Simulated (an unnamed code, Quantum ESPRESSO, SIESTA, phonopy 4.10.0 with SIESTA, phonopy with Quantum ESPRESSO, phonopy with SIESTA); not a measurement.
# RbSrH2I (P4/mmm): what a setting does to phonons from forces, part 2 of 3

Wanted: convergence of finite-displacement phonons of RbSrH2I (P4/mmm).

Quantum ESPRESSO 7.5; DFT PBEsol, plane waves, GBRV ultrasoft pseudopotentials (first level; the others are named where they enter).

So far, highest optical zone-centre mode (no LO-TO term) (cm⁻¹): step 5 (from forces to phonons, Quantum ESPRESSO PBEsol (own cell)) 891.

The structure was built from a prototype and need not be the compound's stable phase.

## 7. From forces to phonons, k mesh 8×8×5

Level of this step: DFT PBEsol, numerical atomic orbitals (DZ), PseudoDojo norm-conserving pseudopotentials converted to PSML (phonopy 4.10.0 with SIESTA).

File phonons.py:

```python
import numpy as np
import phonopy

ph = phonopy.load('phonopy_disp.yaml', produce_fc=False, is_nac=False)
f = np.load('forces.npy')
ph.forces = f - f.mean(axis=1, keepdims=True)
ph.produce_force_constants()
ph.symmetrize_force_constants()
ph.run_qpoints([[0, 0, 0]])
print('THz', np.round(ph.qpoints.frequencies[0], 3))
ph.set_irreps([0, 0, 0], degeneracy_tolerance=0.05)
ph.show_irreps()
```

Started as:

```bash
$ python phonons.py
```

The program printed:

```text
THz [-7.044 -2.853  0.     0.     0.     0.473  0.473  3.529  3.529  5.405
 11.105 11.105 12.471 36.378 36.378]

-------------------------------
  Irreducible representations
-------------------------------
q-point: [0. 0. 0.]
Point group: 4/mmm
Point group at q-point: 4/mmm

Original rotation matrices:

     1         2         3         4         5         6
 --------  --------  --------  --------  --------  --------
  1  0  0  -1  0  0   0 -1  0   0  1  0  -1  0  0   1  0  0
  0  1  0   0 -1  0   1  0  0  -1  0  0   0 -1  0   0  1  0
  0  0  1   0  0 -1   0  0  1   0  0 -1   0  0  1   0  0 -1

     7         8         9        10        11        12
 --------  --------  --------  --------  --------  --------
[...]
13        14        15        16
 --------  --------  --------  --------
 -1  0  0   1  0  0   0  1  0   0 -1  0
  0  1  0   0 -1  0   1  0  0  -1  0  0
  0  0 -1   0  0  1   0  0 -1   0  0  1

Transformation matrix:

 1.000  0.000  0.000
 0.000  1.000  0.000
 0.000  0.000  1.000

Rotation matrices after transformation matrix:

[...]
0  0  1   0  0 -1   0  0 -1   0  0  1   0  0 -1   0  0  1

    C2'       sgv      C2''       sgd
 --------  --------  --------  --------
 -1  0  0   1  0  0   0  1  0   0 -1  0
  0  1  0   0 -1  0   1  0  0  -1  0  0
  0  0 -1   0  0  1   0  0 -1   0  0  1

Character table:

  1 (  -7.044): B2u
    ( 1,   0.0) ( 1, 180.0) ( 1, 180.0) ( 1,   0.0) ( 1,   0.0) ( 1, 180.0)
    ( 1, 180.0) ( 1,   0.0) ( 1, 180.0) ( 1,   0.0) ( 1,   0.0) ( 1, 180.0)
    ( 1, 180.0) ( 1,   0.0) ( 1,   0.0) ( 1, 180.0)

  2 (  -2.853): A2u
    ( 1,   0.0) ( 1, 180.0) ( 1,   0.0) ( 1, 180.0) ( 1,   0.0) ( 1, 180.0)
[...]
( 1, 180.0) ( 1,   0.0) ( 1, 180.0) ( 1,   0.0)

  3 (  -0.000): Not found. Try adjusting tolerance value in IRREPS.
[...]
( 1, 180.0) ( 1,   0.0) ( 1, 180.0) ( 1,   0.0)

  6 (   0.473): Eu
[...]
8 (   3.529): Eu
[...]
10 (   5.405): A2u
[...]
11 (  11.105): Eu
[...]
13 (  12.471): A2u
[...]
( 1, 180.0) ( 1,   0.0) ( 1, 180.0) ( 1,   0.0)

 14 (  36.378): Eu
    ( 2,   0.0) ( 2, 180.0) ( 0,   0.0) ( 0,   0.0) ( 2, 180.0) ( 2,   0.0)
    ( 0,   0.0) ( 0,   0.0) ( 0,   0.0) ( 0,   0.0) ( 0,   0.0) ( 0,   0.0)
    ( 0,   0.0) ( 0,   0.0) ( 0,   0.0) ( 0,   0.0)
```

The highest optical mode goes from 891 cm⁻¹ in the first run to 1213 cm⁻¹ in the same cell.

## 8. The two compared: Quantum ESPRESSO PBEsol GBRV ultrasoft 40 (own cell) and SIESTA PBEsol DZ, k 8x8x5

Modes are matched by rank at each shared wavevector, so modes of unlike symmetry can be paired where their order differs.

Numbers from this step:

```yaml
root_mean_square_difference: 139.8 cm⁻¹
largest_difference: 322.0 cm⁻¹
```

Mode numbers are those of the first run; the acoustic modes at Γ are left out. Frequencies side by side, by row:

```csv
q (reciprocal lattice),mode,Quantum ESPRESSO PBEsol GBRV ultrasoft 40 (own cell) (cm⁻¹),"SIESTA PBEsol DZ, k 8x8x5 (cm⁻¹)"
0 0 0,1,-151.9,-235
0 0 0,2,-90.76,-95.17
0 0 0,6,21.69,15.77
0 0 0,7,21.69,15.77
0 0 0,8,103.6,117.7
0 0 0,9,103.6,117.7
0 0 0,10,133.6,180.3
0 0 0,11,286.8,370.4
0 0 0,12,323.5,370.4
0 0 0,13,323.5,416
0 0 0,14,891.5,1213
0 0 0,15,891.5,1213
```

The largest difference on the solved modes is 322.0 cm⁻¹, 36 % of the first level's highest frequency, between 891 and 1213 cm⁻¹ as paired by rank.

## 9. Displaced cells, k mesh 2×2×1

File forces.py:

```python
import os
import numpy as np
from ase.io import read, write
from ase.units import Rydberg
from ase.calculators.siesta import Siesta
from ase.calculators.siesta.parameters import Species
from glob import glob

def calculator(label):
    return Siesta(label='siesta', directory=label, command='mpirun -n 4 siesta < PREFIX.fdf > PREFIX.out', xc='PBEsol', basis_set='DZ',
                  energy_shift=0.002 * Rydberg, mesh_cutoff=800 * Rydberg, spin='non-polarized', pseudo_path=os.path.abspath('pseudo'), symlink_pseudos=True,
                  species=[Species(symbol=e, basis_set='DZ', pseudopotential=e + '.psml') for e in ['Rb', 'Sr', 'H', 'I']],
                  fdf_arguments={'kgrid.MonkhorstPack': ['2 0 0 0.0', '0 2 0 0.0', '0 0 1 0.0'], 'SCF.DM.Tolerance': 1e-6, 'MaxSCFIterations': 200, 'SCF.MustConverge': True,
                                 'ElectronicTemperature': '0.01 eV', 'SCF.Mixer.Weight': 0.2, 'SCF.Mixer.History': 8, 'Diag.ParallelOverK': False,
                                 'Grid.CellSampling': ['0.5 0.5 0.0', '0.5 0.0 0.5', '0.0 0.5 0.5']})

forces = []
for name in sorted(glob('POSCAR-*')):
    atoms = read(name, format='vasp')
    atoms.calc = calculator(name.replace('POSCAR', 'disp'))
    forces.append(atoms.get_forces())
    print(name, 'energy', round(atoms.get_potential_energy(), 6), 'eV  largest force', round(float(abs(forces[-1]).max()), 5), 'eV/A', flush=True)
np.save('forces.npy', np.array(forces))
```

File POSCAR:

```
Rb Sr H  I 
 1.0000000000000000
     4.9220199999999998    0.0000000000000000    0.0000000000000000
     0.0000000000000000    4.9220199999999998    0.0000000000000000
     0.0000000000000000    0.0000000000000000    6.5117870999999985
 Rb  Sr  H   I  
   1   1   2   1
Direct
  0.0000000000000000  0.0000000000000000  0.0000000000000000
  0.5000000000000000  0.5000000000000000  0.4999999999999999
  0.5000000000000000  0.0000000000000000  0.4999999999999999
  0.0000000000000000  0.5000000000000000  0.4999999999999999
  0.5000000000000000  0.5000000000000000  0.0000000000000000
```

File displace.py:

```python
import phonopy
from phonopy.interface.calculator import read_crystal_structure, write_supercells_with_displacements

cell, info = read_crystal_structure('POSCAR', interface_mode='vasp')
ph = phonopy.Phonopy(cell, supercell_matrix=[1, 1, 1], primitive_matrix='P')
ph.generate_displacements(distance=0.02)
write_supercells_with_displacements('vasp', ph.supercell, ph.supercells_with_displacements)
ph.save('phonopy_disp.yaml')
print(len(ph.supercells_with_displacements), 'displaced supercells of', len(ph.supercell), 'atoms')
```

Started as:

```bash
$ python displace.py
$ python forces.py
```

The program printed:

```text
POSCAR-001 energy -2051.191828 eV  largest force 0.03426 eV/A
POSCAR-002 energy -2051.190703 eV  largest force 0.11878 eV/A
POSCAR-003 energy -2051.191687 eV  largest force 0.05384 eV/A
POSCAR-004 energy -2051.191135 eV  largest force 0.09539 eV/A
```

The largest force components lie between 0.034 and 0.12 eV/Å.

## 10. From forces to phonons, k mesh 2×2×1

phonons.py is that of step 7.

Started as:

```bash
$ python phonons.py
```

The program printed:

```text
THz [-6.451 -3.351 -2.348 -2.348  0.     0.     0.     3.352  3.352  5.261
  8.411  8.411 10.808 35.791 35.791]

-------------------------------
  Irreducible representations
-------------------------------
q-point: [0. 0. 0.]
Point group: 4/mmm
Point group at q-point: 4/mmm

Original rotation matrices:

     1         2         3         4         5         6
 --------  --------  --------  --------  --------  --------
  1  0  0  -1  0  0   0 -1  0   0  1  0  -1  0  0   1  0  0
  0  1  0   0 -1  0   1  0  0  -1  0  0   0 -1  0   0  1  0
  0  0  1   0  0 -1   0  0  1   0  0 -1   0  0  1   0  0 -1

     7         8         9        10        11        12
 --------  --------  --------  --------  --------  --------
[...]
13        14        15        16
 --------  --------  --------  --------
 -1  0  0   1  0  0   0  1  0   0 -1  0
  0  1  0   0 -1  0   1  0  0  -1  0  0
  0  0 -1   0  0  1   0  0 -1   0  0  1

Transformation matrix:

 1.000  0.000  0.000
 0.000  1.000  0.000
 0.000  0.000  1.000

Rotation matrices after transformation matrix:

[...]
0  0  1   0  0 -1   0  0 -1   0  0  1   0  0 -1   0  0  1

    C2'       sgv      C2''       sgd
 --------  --------  --------  --------
 -1  0  0   1  0  0   0  1  0   0 -1  0
  0  1  0   0 -1  0   1  0  0  -1  0  0
  0  0 -1   0  0  1   0  0 -1   0  0  1

Character table:

  1 (  -6.451): B2u
    ( 1,   0.0) ( 1, 180.0) ( 1, 180.0) ( 1,   0.0) ( 1,   0.0) ( 1, 180.0)
    ( 1, 180.0) ( 1,   0.0) ( 1, 180.0) ( 1,   0.0) ( 1,   0.0) ( 1, 180.0)
    ( 1, 180.0) ( 1,   0.0) ( 1,   0.0) ( 1, 180.0)

  2 (  -3.351): A2u
    ( 1,   0.0) ( 1, 180.0) ( 1,   0.0) ( 1, 180.0) ( 1,   0.0) ( 1, 180.0)
[...]
( 1, 180.0) ( 1,   0.0) ( 1, 180.0) ( 1,   0.0)

  3 (  -2.348): Eu
[...]
( 0,   0.0) ( 0,   0.0) ( 0,   0.0) ( 0,   0.0)

  5 (  -0.000): Not found. Try adjusting tolerance value in IRREPS.
[...]
8 (   3.352): Eu
[...]
10 (   5.261): A2u
[...]
11 (   8.411): Eu
[...]
13 (  10.808): A2u
[...]
( 1, 180.0) ( 1,   0.0) ( 1, 180.0) ( 1,   0.0)

 14 (  35.791): Eu
    ( 2,   0.0) ( 2, 180.0) ( 0,   0.0) ( 0,   0.0) ( 2, 180.0) ( 2,   0.0)
    ( 0,   0.0) ( 0,   0.0) ( 0,   0.0) ( 0,   0.0) ( 0,   0.0) ( 0,   0.0)
    ( 0,   0.0) ( 0,   0.0) ( 0,   0.0) ( 0,   0.0)
```

The highest optical mode goes from 891 cm⁻¹ in the first run to 1194 cm⁻¹ in the same cell.

## 11. The two compared: Quantum ESPRESSO PBEsol GBRV ultrasoft 40 (own cell) and SIESTA PBEsol DZ, k 2x2x1

Modes are paired by rank here, not by symmetry.

Numbers from this step:

```
root-mean-square difference : 133.1 cm⁻¹
largest difference          : 302.4 cm⁻¹
```

Mode numbers are those of the first run; the acoustic modes at Γ are left out. Frequencies side by side, by row:

```csv
q (reciprocal lattice),mode,Quantum ESPRESSO PBEsol GBRV ultrasoft 40 (own cell) (cm⁻¹),"SIESTA PBEsol DZ, k 2x2x1 (cm⁻¹)"
0 0 0,1,-151.9,-215.2
0 0 0,2,-90.76,-111.8
0 0 0,6,21.69,-78.34
0 0 0,7,21.69,-78.34
0 0 0,8,103.6,111.8
0 0 0,9,103.6,111.8
0 0 0,10,133.6,175.5
0 0 0,11,286.8,280.6
0 0 0,12,323.5,280.6
0 0 0,13,323.5,360.5
0 0 0,14,891.5,1194
0 0 0,15,891.5,1194
```

The largest difference on the solved modes is 302.4 cm⁻¹, 34 % of the first level's highest frequency, between 891 and 1194 cm⁻¹ as paired by rank.

## 12. Displaced cells, k mesh 3×3×2

forces.py: that of step 9 with these lines changed.

```diff
@@ -12,4 +12,4 @@
                   species=[Species(symbol=e, basis_set='DZ', pseudopotential=e + '.psml') for e in ['Rb', 'Sr', 'H', 'I']],
-                  fdf_arguments={'kgrid.MonkhorstPack': ['2 0 0 0.0', '0 2 0 0.0', '0 0 1 0.0'], 'SCF.DM.Tolerance': 1e-6, 'MaxSCFIterations': 200, 'SCF.MustConverge': True,
-                                 'ElectronicTemperature': '0.01 eV', 'SCF.Mixer.Weight': 0.2, 'SCF.Mixer.History': 8, 'Diag.ParallelOverK': False,
+                  fdf_arguments={'kgrid.MonkhorstPack': ['3 0 0 0.0', '0 3 0 0.0', '0 0 2 0.0'], 'SCF.DM.Tolerance': 1e-6, 'MaxSCFIterations': 200, 'SCF.MustConverge': True,
+                                 'ElectronicTemperature': '0.01 eV', 'SCF.Mixer.Weight': 0.2, 'SCF.Mixer.History': 8, 'Diag.ParallelOverK': True,
                                  'Grid.CellSampling': ['0.5 0.5 0.0', '0.5 0.0 0.5', '0.0 0.5 0.5']})
```

POSCAR is that of step 9.

displace.py is that of step 9.

Started as:

```bash
$ python displace.py
$ python forces.py
```

The program printed:

```text
POSCAR-001 energy -2051.629876 eV  largest force 0.03491 eV/A
POSCAR-002 energy -2051.628516 eV  largest force 0.13941 eV/A
POSCAR-003 energy -2051.6297 eV  largest force 0.05539 eV/A
POSCAR-004 energy -2051.629066 eV  largest force 0.09912 eV/A
```

The largest force components lie between 0.035 and 0.14 eV/Å.

## 13. From forces to phonons, k mesh 3×3×2

phonons.py is that of step 10.

Started as:

```bash
$ python phonons.py
```

The program printed:

```text
THz [-6.923 -2.858 -0.     0.     0.     0.431  0.431  3.521  3.521  5.421
 11.117 11.117 12.654 36.313 36.313]

-------------------------------
  Irreducible representations
-------------------------------
q-point: [0. 0. 0.]
Point group: 4/mmm
Point group at q-point: 4/mmm

Original rotation matrices:

     1         2         3         4         5         6
 --------  --------  --------  --------  --------  --------
  1  0  0  -1  0  0   0 -1  0   0  1  0  -1  0  0   1  0  0
  0  1  0   0 -1  0   1  0  0  -1  0  0   0 -1  0   0  1  0
  0  0  1   0  0 -1   0  0  1   0  0 -1   0  0  1   0  0 -1

     7         8         9        10        11        12
 --------  --------  --------  --------  --------  --------
[...]
13        14        15        16
 --------  --------  --------  --------
 -1  0  0   1  0  0   0  1  0   0 -1  0
  0  1  0   0 -1  0   1  0  0  -1  0  0
  0  0 -1   0  0  1   0  0 -1   0  0  1

Transformation matrix:

 1.000  0.000  0.000
 0.000  1.000  0.000
 0.000  0.000  1.000

Rotation matrices after transformation matrix:

[...]
0  0  1   0  0 -1   0  0 -1   0  0  1   0  0 -1   0  0  1

    C2'       sgv      C2''       sgd
 --------  --------  --------  --------
 -1  0  0   1  0  0   0  1  0   0 -1  0
  0  1  0   0 -1  0   1  0  0  -1  0  0
  0  0 -1   0  0  1   0  0 -1   0  0  1

Character table:

  1 (  -6.923): B2u
    ( 1,   0.0) ( 1, 180.0) ( 1, 180.0) ( 1,   0.0) ( 1,   0.0) ( 1, 180.0)
    ( 1, 180.0) ( 1,   0.0) ( 1, 180.0) ( 1,   0.0) ( 1,   0.0) ( 1, 180.0)
    ( 1, 180.0) ( 1,   0.0) ( 1,   0.0) ( 1, 180.0)

  2 (  -2.858): A2u
    ( 1,   0.0) ( 1, 180.0) ( 1,   0.0) ( 1, 180.0) ( 1,   0.0) ( 1, 180.0)
[...]
( 1, 180.0) ( 1,   0.0) ( 1, 180.0) ( 1,   0.0)

  3 (  -0.000): Not found. Try adjusting tolerance value in IRREPS.
[...]
( 1, 180.0) ( 1,   0.0) ( 1, 180.0) ( 1,   0.0)

  6 (   0.431): Eu
[...]
8 (   3.521): Eu
[...]
10 (   5.421): A2u
[...]
11 (  11.117): Eu
[...]
13 (  12.654): A2u
[...]
( 1, 180.0) ( 1,   0.0) ( 1, 180.0) ( 1,   0.0)

 14 (  36.313): Eu
    ( 2,   0.0) ( 2, 180.0) ( 0,   0.0) ( 0,   0.0) ( 2, 180.0) ( 2,   0.0)
    ( 0,   0.0) ( 0,   0.0) ( 0,   0.0) ( 0,   0.0) ( 0,   0.0) ( 0,   0.0)
    ( 0,   0.0) ( 0,   0.0) ( 0,   0.0) ( 0,   0.0)
```

The highest optical mode goes from 891 cm⁻¹ in the first run to 1211 cm⁻¹ in the same cell.

## 14. Side by side: Quantum ESPRESSO PBEsol GBRV ultrasoft 40 (own cell) and SIESTA PBEsol DZ, k 3x3x2

Modes are paired by rank here, not by symmetry.

Worked out from the results:

```yaml
root_mean_square_difference: 139.2 cm⁻¹
largest_difference: 319.8 cm⁻¹
```

Mode numbers are those of the first run; the acoustic modes at Γ are left out. Frequencies side by side, by row:

```csv
q (reciprocal lattice),mode,Quantum ESPRESSO PBEsol GBRV ultrasoft 40 (own cell) (cm⁻¹),"SIESTA PBEsol DZ, k 3x3x2 (cm⁻¹)"
0 0 0,1,-151.9,-230.9
0 0 0,2,-90.76,-95.32
0 0 0,6,21.69,14.39
0 0 0,7,21.69,14.39
0 0 0,8,103.6,117.5
0 0 0,9,103.6,117.5
0 0 0,10,133.6,180.8
0 0 0,11,286.8,370.8
0 0 0,12,323.5,370.8
0 0 0,13,323.5,422.1
0 0 0,14,891.5,1211
0 0 0,15,891.5,1211
```

The largest difference on the solved modes is 319.8 cm⁻¹, 36 % of the first level's highest frequency, between 891 and 1211 cm⁻¹ as paired by rank.

## 15. Forces on displaced atoms, k mesh 4×4×3

forces.py: that of step 12 with these lines changed.

```diff
@@ -12,3 +12,3 @@
                   species=[Species(symbol=e, basis_set='DZ', pseudopotential=e + '.psml') for e in ['Rb', 'Sr', 'H', 'I']],
-                  fdf_arguments={'kgrid.MonkhorstPack': ['3 0 0 0.0', '0 3 0 0.0', '0 0 2 0.0'], 'SCF.DM.Tolerance': 1e-6, 'MaxSCFIterations': 200, 'SCF.MustConverge': True,
+                  fdf_arguments={'kgrid.MonkhorstPack': ['4 0 0 0.0', '0 4 0 0.0', '0 0 3 0.0'], 'SCF.DM.Tolerance': 1e-6, 'MaxSCFIterations': 200, 'SCF.MustConverge': True,
                                  'ElectronicTemperature': '0.01 eV', 'SCF.Mixer.Weight': 0.2, 'SCF.Mixer.History': 8, 'Diag.ParallelOverK': True,
```

POSCAR is that of step 12.

displace.py is that of step 12.

Started as:

```bash
$ python displace.py
$ python forces.py
```

The program printed:

```text
POSCAR-001 energy -2051.618374 eV  largest force 0.03492 eV/A
POSCAR-002 energy -2051.617015 eV  largest force 0.13885 eV/A
POSCAR-003 energy -2051.618197 eV  largest force 0.05562 eV/A
POSCAR-004 energy -2051.617563 eV  largest force 0.09882 eV/A
```

The largest force components lie between 0.035 and 0.14 eV/Å.

## 16. Force constants by phonopy, k mesh 4×4×3

phonons.py is that of step 13.

Started as:

```bash
$ python phonons.py
```

The program printed:

```text
THz [-7.009 -2.895 -0.    -0.     0.     0.483  0.483  3.529  3.529  5.4
 11.164 11.164 12.4   36.384 36.384]

-------------------------------
  Irreducible representations
-------------------------------
q-point: [0. 0. 0.]
Point group: 4/mmm
Point group at q-point: 4/mmm

Original rotation matrices:

     1         2         3         4         5         6
 --------  --------  --------  --------  --------  --------
  1  0  0  -1  0  0   0 -1  0   0  1  0  -1  0  0   1  0  0
  0  1  0   0 -1  0   1  0  0  -1  0  0   0 -1  0   0  1  0
  0  0  1   0  0 -1   0  0  1   0  0 -1   0  0  1   0  0 -1

     7         8         9        10        11        12
 --------  --------  --------  --------  --------  --------
[...]
13        14        15        16
 --------  --------  --------  --------
 -1  0  0   1  0  0   0  1  0   0 -1  0
  0  1  0   0 -1  0   1  0  0  -1  0  0
  0  0 -1   0  0  1   0  0 -1   0  0  1

Transformation matrix:

 1.000  0.000  0.000
 0.000  1.000  0.000
 0.000  0.000  1.000

Rotation matrices after transformation matrix:

[...]
0  0  1   0  0 -1   0  0 -1   0  0  1   0  0 -1   0  0  1

    C2'       sgv      C2''       sgd
 --------  --------  --------  --------
 -1  0  0   1  0  0   0  1  0   0 -1  0
  0  1  0   0 -1  0   1  0  0  -1  0  0
  0  0 -1   0  0  1   0  0 -1   0  0  1

Character table:

  1 (  -7.009): B2u
    ( 1,   0.0) ( 1, 180.0) ( 1, 180.0) ( 1,   0.0) ( 1,   0.0) ( 1, 180.0)
    ( 1, 180.0) ( 1,   0.0) ( 1, 180.0) ( 1,   0.0) ( 1,   0.0) ( 1, 180.0)
    ( 1, 180.0) ( 1,   0.0) ( 1,   0.0) ( 1, 180.0)

  2 (  -2.895): A2u
    ( 1,   0.0) ( 1, 180.0) ( 1,   0.0) ( 1, 180.0) ( 1,   0.0) ( 1, 180.0)
[...]
( 1, 180.0) ( 1,   0.0) ( 1, 180.0) ( 1,   0.0)

  3 (  -0.000): Not found. Try adjusting tolerance value in IRREPS.
[...]
( 1, 180.0) ( 1,   0.0) ( 1, 180.0) ( 1,   0.0)

  6 (   0.483): Eu
[...]
8 (   3.529): Eu
[...]
10 (   5.400): A2u
[...]
11 (  11.164): Eu
[...]
13 (  12.400): A2u
[...]
( 1, 180.0) ( 1,   0.0) ( 1, 180.0) ( 1,   0.0)

 14 (  36.384): Eu
    ( 2,   0.0) ( 2, 180.0) ( 0,   0.0) ( 0,   0.0) ( 2, 180.0) ( 2,   0.0)
    ( 0,   0.0) ( 0,   0.0) ( 0,   0.0) ( 0,   0.0) ( 0,   0.0) ( 0,   0.0)
    ( 0,   0.0) ( 0,   0.0) ( 0,   0.0) ( 0,   0.0)
```

The highest optical mode goes from 891 cm⁻¹ in the first run to 1214 cm⁻¹ in the same cell.

## 17. Side by side: Quantum ESPRESSO PBEsol GBRV ultrasoft 40 (own cell) and SIESTA PBEsol DZ, k 4x4x3

Modes are paired by rank here, not by symmetry.

Worked out from the results:

- root-mean-square difference: 139.9 cm⁻¹
- largest difference: 322.2 cm⁻¹

Mode numbers are those of the first run; the acoustic modes at Γ are left out. Frequencies side by side, by row:

```csv
q (reciprocal lattice),mode,Quantum ESPRESSO PBEsol GBRV ultrasoft 40 (own cell) (cm⁻¹),"SIESTA PBEsol DZ, k 4x4x3 (cm⁻¹)"
0 0 0,1,-151.9,-233.8
0 0 0,2,-90.76,-96.56
0 0 0,6,21.69,16.11
0 0 0,7,21.69,16.11
0 0 0,8,103.6,117.7
0 0 0,9,103.6,117.7
0 0 0,10,133.6,180.1
0 0 0,11,286.8,372.4
0 0 0,12,323.5,372.4
0 0 0,13,323.5,413.6
0 0 0,14,891.5,1214
0 0 0,15,891.5,1214
```

The largest difference on the solved modes is 322.2 cm⁻¹, 36 % of the first level's highest frequency, between 891 and 1214 cm⁻¹ as paired by rank.

(Part 2 of 3 ends here.)

[Host names and launcher messages were left out of these logs when they were recorded.]

[Logs are printed without paths, hosts, clocks, repeated set-up lines and the standing remarks that a program may print on its own settings, such as how far it seeks lower states.]

[Hosts, paths, dates, database ids (printed as entryN), source tags and the programs' standing remarks are cut or masked in the printed files.]
